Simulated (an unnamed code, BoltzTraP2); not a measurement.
# Strain and the band edges of CsKH2 (invented, alpha-NaFeO2 type)

Wanted: volume and shear deformation potentials of CsKH2 (invented, alpha-NaFeO2 type), with elastic constants from the same runs. The cell was relaxed beforehand at this level; its volume lies 3.5 % under that of the starting entry.

Main program and level: unnamed code; DFT LDA, scalar-relativistic, plane waves, PAW.

## Step 1: Starting point

The structure is trigonal, space group R-3m (No. 166). Conventional cell: a = 4.049 Å, b = 4.049 Å, c = 20.425 Å, α = 90.00°, β = 90.00°, γ = 120.00°. K has 6 H at 2.78 Å nearest. Nearest to Cs lie 6 H at 3.01 Å. H has 3 K at 2.78 Å and 3 Cs at 3.01 Å nearest. Farther neighbours are not listed.

## Step 2: Tight relaxation

The runs that follow take small differences, which need a base closer to rest than an ordinary relaxation gives.

The input, input.yaml:

```yaml
crystal:
  lattice:
    - [2.0244547693, 1.168819506, 6.8083263381]
    - [-2.0244547693, 1.168819506, 6.8083263381]
    - [0.0, -2.3376390121, 6.8083263381]
  atoms:
    - { symbol: K, position: [1.0, 0.0, 0.0] }
    - { symbol: Cs, position: [0.5, 0.5, 0.5] }
    - { symbol: H, position: [0.25934411, 0.25934411, 0.25934411] }
    - { symbol: H, position: [0.74065589, 0.74065589, 0.74065589] }
kpoints:
  mp_grid: { grid: [9, 9, 9] }
hamiltonian:
  xc: lda
scf:
  occupations: { method: fixed }
output:
  forces: true
  stress: true
  eigenvalues: true
relax:
  adjacent_minimum: "off"
  f_tol: 0.001
  max_steps: 60
  cell: { stress_tol: 0.01 }
```

Launch:

```console
$ dft run input.yaml --threads 2 --pin off --max-ram 5120MiB --backend cpu --events-out ev --progress --plain --runs-dir out
```

Numbers of over 12 decimals in the logs are rounded to 6 here.

Log:

```text
[...]
cell:  # Å, volume = 96.6242 Å³
    - [2.024051, 1.168586, 6.808514]
    - [-2.024051, 1.168586, 6.808514]
    - [0, -2.337172, 6.808514]
  atoms:
    - { symbol: K, position: [1.0, -1.1102230246251565e-16, 0.0] }
    - { symbol: Cs, position: [0.5, 0.5, 0.500000] }
    - { symbol: H, position: [0.259343, 0.259343, 0.259343] }
    - { symbol: H, position: [0.740657, 0.740657, 0.740657] }
[key lines of the parts left out:]
SCF converged after 6 iterations
Free energy (F): -7033.226852 eV
Fermi energy:    3.487601 eV
P = ⅓ Tr σ = -0.0022 GPa (-0.022 kbar)
```

Wall time 8.5 s (2 threads of Arm Neoverse V2, shared host); peak memory 0.42 GiB.

Little changed from the start: no atom moved by 0.005 Å and no cell edge by 0.1 %.

Numbers from this step:

- free energy: -7033.2269 eV
- pressure: -0.002219 GPa
- energy per atom: -1758.3067 eV
- volume per atom: 24.16 Å³
- VBM k: 0, 0, 0
- CBM k: 0.1111, -0.4444, -0.4444
- gap on the ground-state mesh: 2.078 eV
- direct gap on the ground-state mesh: 2.096 eV

## Step 3: Effective masses

The curvature is taken from levels at small steps around each extremum, in 13 directions and at two step lengths.

The input, input.yaml:

```yaml
crystal:
  lattice:
    - [2.0240506638, 1.1685861956, 6.8085142384]
    - [-2.0240506638, 1.1685861956, 6.8085142384]
    - [0.0, -2.3371723912, 6.8085142384]
  atoms:
    - { symbol: K, position: [1.0, 0.0, 0.0] }
    - { symbol: Cs, position: [0.5, 0.5, 0.5] }
    - { symbol: H, position: [0.2593434928, 0.2593434928, 0.2593434928] }
    - { symbol: H, position: [0.7406565072, 0.7406565072, 0.7406565072] }
kpoints:
  mp_grid: { grid: [9, 9, 9] }
hamiltonian:
  xc: lda
scf:
  occupations: { method: gaussian, width: 0.01 }
  n_extra_bands: 10
output:
  eigenvalues: true
  eigenstates:
    kpoints:
      - [0.0, -0.5, -0.5]
      - [0.002577101, -0.502577101, -0.5]
      - [0.00148789, -0.49851211, -0.50297578]
      - [0.00866887, -0.49133113, -0.49133113]
      - [0.002874383, -0.500770189, -0.502104194]
      - [0.000770189, -0.502874383, -0.497895806]
      - [0.007952102, -0.495692469, -0.493870184]
      - [-0.004307531, -0.507952102, -0.506129816]
      [... 204 more points cut here ...]
checkpoint:
  read: start.run
  write: ck
  compress: false
  write_wavefunctions: false
  write_every: 100000
```

Log:

```text
[...]
Crystal: 4 atoms, lattice volume = 96.624 Å³
Basis set: ecut = 420 eV, 1895 PW (Γ), FFT grids on a1−a3, a2−a3, a3
Bands: 20, of which v1, the nominal top of the filled ones, is band 10 counted from 1 (9 counted from 0)
Symmetry: 12 space group operations
[...]
k-points: 85 of 729
[...]
--- Band table (eV; the first three rows and the last of 85) ---
  k-point 0: bands = [... 6 lower, -4.1805, -4.1805, 1.1268, 3.4876, 5.5835, 8.6220, 8.6220, 9.4661, ... 6 higher]
  k-point 1: bands = [... 6 lower, -4.3868, -4.2207, 1.3350, 3.3512, 5.8988, 8.2150, 8.8821, 9.5275, ... 6 higher]
  k-point 2: bands = [... 6 lower, -4.8213, -4.3198, 1.8240, 3.0807, 6.4793, 7.7358, 8.5603, 9.1648, ... 6 higher]
  k-point 84: bands = [... 6 lower, -4.3832, -4.2214, 2.1763, 2.3511, 6.8206, 7.9479, 8.3035, 9.0535, ... 6 higher]
[key lines of the parts left out:]
SCF converged after 3 iterations
Free energy (F): -7033.226852 eV
Fermi energy:    4.526760 eV
```

Elapsed: 8.2 s, on 2 threads; peak memory 0.46 GiB.

Numbers from this step:

```
gap                             : 1.981 eV
least direct gap at the extrema : 2.096 eV
```

Principal masses from central differences at 0.008 and 0.03 1/Å; none where several bands meet, where no mass tensor could be fitted or where the gap at the point is too small for a parabola. Band extrema:

```tsv
band	point	k1	k2	k3	valleys in the zone	degeneracy	E - E_VBM (eV)	direct gap there (eV)	m1 (m_e)	m2 (m_e)	m3 (m_e)	DOS mass of one valley (m_e)	conductivity mass (m_e)	non-parabolicity (1/eV)
conduction	F	0	-0.5	-0.5	3	1	1.981	2.13	0.365	0.425	0.791	0.497	0.472	-
conduction	Γ	0	0	0	1	1	2.096	2.096	0.346	0.459	0.459	0.418	0.414	-
valence	Γ	0	0	0	1	1	0	2.096	0.352	1.08	1.08	0.742	0.639	-
valence	F	0	-0.5	-0.5	3	1	-0.1492	2.13	0.394	1.31	2.86	1.14	0.822	-
```

The refined gap is 1.981 eV, 97 meV under the value on the ground-state mesh, which misses an extremum. Spin–orbit coupling is left out, and with these heavy atoms it can move the edges and change the masses.

## Step 4: Strained cell: uniform, +0.5 %

Uniform scaling of the cell gives the volume potentials and the stiffness against it.

The cell differs from the one that the last finished run ended in (a 7.198 → 7.234 Å, b 7.198 → 7.234 Å, c 7.198 → 7.234 Å).

The input, input.yaml:

```yaml
crystal:
  lattice:
    - [2.0341709171, 1.1744291265, 6.8425568096]
    - [-2.0341709171, 1.1744291265, 6.8425568096]
    - [0.0, -2.3488582531, 6.8425568096]
  atoms:
    - { symbol: K, position: [1.0, 0.0, 0.0] }
    - { symbol: Cs, position: [0.5, 0.5, 0.5] }
    - { symbol: H, position: [0.2593434928, 0.2593434928, 0.2593434928] }
    - { symbol: H, position: [0.7406565072, 0.7406565072, 0.7406565072] }
kpoints:
  mp_grid: { grid: [6, 6, 6] }
hamiltonian:
  xc: lda
scf:
  occupations: { method: gaussian, width: 0.01 }
  n_extra_bands: 7
output:
  forces: true
  stress: true
  eigenvalues: true
  eigenstates:
    kpoints:
      - [0.0, 0.5, 0.5]
      - [0.5, 0.0, 0.5]
      - [0.5, 0.5, 0.0]
      - [0.0, 0.0, 0.0]
      - [0.0, 0.0, 0.0]
  write_potential: true
  volumetric_format: npy
relax:
  adjacent_minimum: "off"
  f_tol: 0.002
  max_steps: 30
```

Log:

```text
[...]
--- Relaxed structure (3 steps of the walk, 3 accepted, 0 SCFs on fresh bases) ---
  F+E_penalty+E_count = -7033.22583276 eV   max|allowed force component| = 2.619e-6 eV/Å
  atoms:
    - { symbol: K, position: [1.000000, 0.0, 5.551115123125783e-17] }
    - { symbol: Cs, position: [0.500000, 0.500000, 0.5] }
    - { symbol: H, position: [0.259218, 0.259218, 0.259218] }
    - { symbol: H, position: [0.740782, 0.740782, 0.740782] }
[key lines of the parts left out:]
SCF converged after 4 iterations
Free energy (F): -7033.225833 eV
Fermi energy:    4.361639 eV
P = ⅓ Tr σ = -0.2081 GPa (-2.081 kbar)
```

The job ended after 4 s (2 threads; peak memory 0.37 GiB; 7.7 s of CPU time).

Hardly anything moved in the relaxation; the energy changed by under 0.2 meV an atom.

From the run's Fermi level; bands 1 to 10 are filled. Levels at the listed points:

```tsv
k1	k2	k3	band 8 (eV)	band 9 (eV)	band 10 (eV)	band 11 (eV)	band 12 (eV)	band 13 (eV)
0	0.5	0.5	-8.985	-2.277	-1.146	1.006	2.589	4.222
0.5	0	0.5	-8.985	-2.277	-1.146	1.006	2.589	4.222
0.5	0.5	0	-8.985	-2.277	-1.146	1.006	2.589	4.222
0	0	0	-8.675	-3.325	-1.006	1.11	4.14	4.14
0	0	0	-8.675	-3.325	-1.006	1.11	4.14	4.14
```

The pressure is -0.21 GPa.

## Step 5: Strained cell: uniform, -0.5 %

The opposite sign, so that central differences cancel the even orders.

The cell differs from the one that the last finished run ended in (a 7.234 → 7.162 Å, b 7.234 → 7.162 Å, c 7.234 → 7.162 Å).

input.yaml, as its differences from that of step 4:

```diff
@@ -2,5 +2,5 @@
   lattice:
-    - [2.0341709171, 1.1744291265, 6.8425568096]
-    - [-2.0341709171, 1.1744291265, 6.8425568096]
-    - [0.0, -2.3488582531, 6.8425568096]
+    - [2.0139304104, 1.1627432646, 6.7744716672]
+    - [-2.0139304104, 1.1627432646, 6.7744716672]
+    - [0.0, -2.3254865292, 6.7744716672]
   atoms:
```

Log:

```text
[...]
Crystal: 4 atoms, lattice volume = 95.182 Å³
Basis set: ecut = 420 eV, 1865 PW (Γ), FFT grids on a1−a2, a2, −a2+a3
Bands: 17, of which v1, the nominal top of the filled ones, is band 10 counted from 1 (9 counted from 0)
Symmetry: 12 space group operations
[...]
k-points: 32 of 216
[...]
k-point 31: bands = [... 6 lower, -4.0468, -4.0468, 2.2706, 2.2860, 6.7217, 8.4119, 8.9048, 8.9048, ... 3 higher]
--- Relaxed structure (3 steps of the walk, 3 accepted, 0 SCFs on fresh bases) ---
  F+E_penalty+E_count = -7033.22583542 eV   max|allowed force component| = 2.302e-5 eV/Å
  atoms:
    - { symbol: K, position: [1.0, 0.0, 0.0] }
    - { symbol: Cs, position: [0.5, 0.5, 0.5] }
    - { symbol: H, position: [0.259477, 0.259477, 0.259477] }
    - { symbol: H, position: [0.740523, 0.740523, 0.740523] }
[key lines of the parts left out:]
SCF converged after 4 iterations
Free energy (F): -7033.225835 eV
Fermi energy:    4.597349 eV
P = ⅓ Tr σ = 0.2176 GPa (2.176 kbar)
```

The job ended after 3.9 s (2 threads; peak memory 0.37 GiB; 7.4 s of CPU time).

No atom moved by 0.005 Å in the relaxation.

From the run's Fermi level; bands 1 to 10 are filled. Levels at the listed points:

```tsv
k1	k2	k3	band 8 (eV)	band 9 (eV)	band 10 (eV)	band 11 (eV)	band 12 (eV)	band 13 (eV)
0	0.5	0.5	-8.977	-2.345	-1.133	0.9746	2.561	4.224
0.5	0	0.5	-8.977	-2.345	-1.133	0.9746	2.561	4.224
0.5	0.5	0	-8.977	-2.345	-1.133	0.9746	2.561	4.224
0	0	0	-8.643	-3.378	-0.9745	1.1	4.147	4.147
0	0	0	-8.643	-3.378	-0.9745	1.1	4.147	4.147
```

The pressure is 0.22 GPa.

## Step 6: Strained cell: along x, +0.5 %

A stretch along x gives the potentials and stresses for that axis.

input.yaml, as its differences from that of step 5:

```diff
@@ -2,5 +2,5 @@
   lattice:
-    - [2.0139304104, 1.1627432646, 6.7744716672]
-    - [-2.0139304104, 1.1627432646, 6.7744716672]
-    - [0.0, -2.3254865292, 6.7744716672]
+    - [2.0341709171, 1.1685861956, 6.8085142384]
+    - [-2.0341709171, 1.1685861956, 6.8085142384]
+    - [0.0, -2.3371723912, 6.8085142384]
   atoms:
```

Log:

```text
[...]
Crystal: 4 atoms, lattice volume = 97.107 Å³
Basis set: ecut = 420 eV, 1903 PW (Γ), FFT grids on a1−a2, a2, −a2+a3
Bands: 17, of which v1, the nominal top of the filled ones, is band 10 counted from 1 (9 counted from 0)
Symmetry: 4 space group operations
[...]
k-points: 68 of 216
[...]
--- Relaxed structure (2 steps of the walk, 2 accepted, 0 SCFs on fresh bases) ---
  F+E_penalty+E_count = -7033.22660508 eV   max|allowed force component| = 5.359e-4 eV/Å
  atoms:
    - { symbol: K, position: [1.0, -5.551115123125783e-17, 5.551115123125783e-17] }
    - { symbol: Cs, position: [0.500000, 0.500000, 0.500000] }
    - { symbol: H, position: [0.259018, 0.259018, 0.259910] }
    - { symbol: H, position: [0.740982, 0.740982, 0.740090] }
[key lines of the parts left out:]
SCF converged after 4 iterations
Free energy (F): -7033.226605 eV
Fermi energy:    4.439927 eV
P = ⅓ Tr σ = -0.0696 GPa (-0.696 kbar)
```

The job ended after 5.3 s (2 threads; peak memory 0.41 GiB; 10 s of CPU time).

Hardly anything moved in the relaxation; the energy changed by under 0.2 meV an atom.

From the run's Fermi level; bands 1 to 10 are filled. Levels at the listed points:

```tsv
k1	k2	k3	band 8 (eV)	band 9 (eV)	band 10 (eV)	band 11 (eV)	band 12 (eV)	band 13 (eV)
0	0.5	0.5	-8.977	-2.301	-1.145	0.9963	2.58	4.235
0.5	0	0.5	-8.977	-2.301	-1.145	0.9963	2.58	4.235
0.5	0.5	0	-8.993	-2.299	-1.14	0.9926	2.582	4.234
0	0	0	-8.661	-3.343	-0.9926	1.108	4.105	4.17
0	0	0	-8.661	-3.343	-0.9926	1.108	4.105	4.17
```

## Step 7: Strained cell: along x, -0.5 %

The opposite sign, so that central differences cancel the even orders.

The cell differs from the one that the last finished run ended in (γ 32.8 → 32.5°; other edges change by under 0.2 %).

input.yaml, as its differences from that of step 6:

```diff
@@ -2,4 +2,4 @@
   lattice:
-    - [2.0341709171, 1.1685861956, 6.8085142384]
-    - [-2.0341709171, 1.1685861956, 6.8085142384]
+    - [2.0139304104, 1.1685861956, 6.8085142384]
+    - [-2.0139304104, 1.1685861956, 6.8085142384]
     - [0.0, -2.3371723912, 6.8085142384]
```

Log:

```text
[...]
Crystal: 4 atoms, lattice volume = 96.141 Å³
Basis set: ecut = 420 eV, 1895 PW (Γ), FFT grids on a1−a2, a2, −a2+a3
Bands: 17, of which v1, the nominal top of the filled ones, is band 10 counted from 1 (9 counted from 0)
Symmetry: 4 space group operations
[...]
k-points: 68 of 216
[...]
--- Relaxed structure (2 steps of the walk, 2 accepted, 0 SCFs on fresh bases) ---
  F+E_penalty+E_count = -7033.22662020 eV   max|allowed force component| = 9.239e-4 eV/Å
  atoms:
    - { symbol: K, position: [1.0, -5.551115123125783e-17, 0.0] }
    - { symbol: Cs, position: [0.5, 0.5, 0.5] }
    - { symbol: H, position: [0.259679, 0.259679, 0.258798] }
    - { symbol: H, position: [0.740321, 0.740321, 0.741202] }
[key lines of the parts left out:]
SCF converged after 4 iterations
Free energy (F): -7033.226620 eV
Fermi energy:    4.514901 eV
P = ⅓ Tr σ = 0.0675 GPa (0.675 kbar)
```

Wall time 5.3 s (2 threads); peak memory 0.41 GiB.

Hardly anything moved in the relaxation; the energy changed by under 0.2 meV an atom.

From the run's Fermi level; bands 1 to 10 are filled. Levels at the listed points:

```tsv
k1	k2	k3	band 8 (eV)	band 9 (eV)	band 10 (eV)	band 11 (eV)	band 12 (eV)	band 13 (eV)
0	0.5	0.5	-8.984	-2.317	-1.133	0.9864	2.572	4.213
0.5	0	0.5	-8.984	-2.317	-1.133	0.9864	2.572	4.213
0.5	0.5	0	-8.968	-2.321	-1.138	0.9906	2.57	4.215
0	0	0	-8.646	-3.357	-0.9863	1.104	4.119	4.185
0	0	0	-8.646	-3.357	-0.9863	1.104	4.119	4.185
```

## Step 8: Strained cell: along z, +0.5 %

A stretch along z gives the potentials and stresses for that axis.

The cell differs from the one that the last finished run ended in (a 7.196 → 7.231 Å, b 7.196 → 7.231 Å, c 7.198 → 7.231 Å).

input.yaml, as its differences from that of step 7:

```diff
@@ -2,5 +2,5 @@
   lattice:
-    - [2.0139304104, 1.1685861956, 6.8085142384]
-    - [-2.0139304104, 1.1685861956, 6.8085142384]
-    - [0.0, -2.3371723912, 6.8085142384]
+    - [2.0240506638, 1.1685861956, 6.8425568096]
+    - [-2.0240506638, 1.1685861956, 6.8425568096]
+    - [0.0, -2.3371723912, 6.8425568096]
   atoms:
```

Log:

```text
[...]
Crystal: 4 atoms, lattice volume = 97.107 Å³
Basis set: ecut = 420 eV, 1901 PW (Γ), FFT grids on a1−a2, a2, −a2+a3
Bands: 17, of which v1, the nominal top of the filled ones, is band 10 counted from 1 (9 counted from 0)
Symmetry: 12 space group operations
[...]
k-points: 32 of 216
[...]
--- Relaxed structure (3 steps of the walk, 3 accepted, 0 SCFs on fresh bases) ---
  F+E_penalty+E_count = -7033.22661382 eV   max|allowed force component| = 2.342e-6 eV/Å
  atoms:
    - { symbol: K, position: [1.000000, 0.0, -5.551115123125783e-17] }
    - { symbol: Cs, position: [0.5, 0.5, 0.500000] }
    - { symbol: H, position: [0.259256, 0.259256, 0.259256] }
    - { symbol: H, position: [0.740744, 0.740744, 0.740744] }
[key lines of the parts left out:]
SCF converged after 4 iterations
Free energy (F): -7033.226614 eV
Fermi energy:    4.435113 eV
P = ⅓ Tr σ = -0.0761 GPa (-0.761 kbar)
```

Elapsed: 3.9 s, on 2 threads; peak memory 0.37 GiB.

(Part 1 of 2 ends here.)

[Launcher and loader lines and one remark on files are left out of these logs.]

[Logs are printed without paths, hosts, clocks, repeated set-up lines and the standing remarks that a program may print on its own settings, such as how far it seeks lower states.]

[Hosts, paths, dates, database ids (printed as entryN), source tags and the programs' standing remarks are cut or masked in the printed files.]
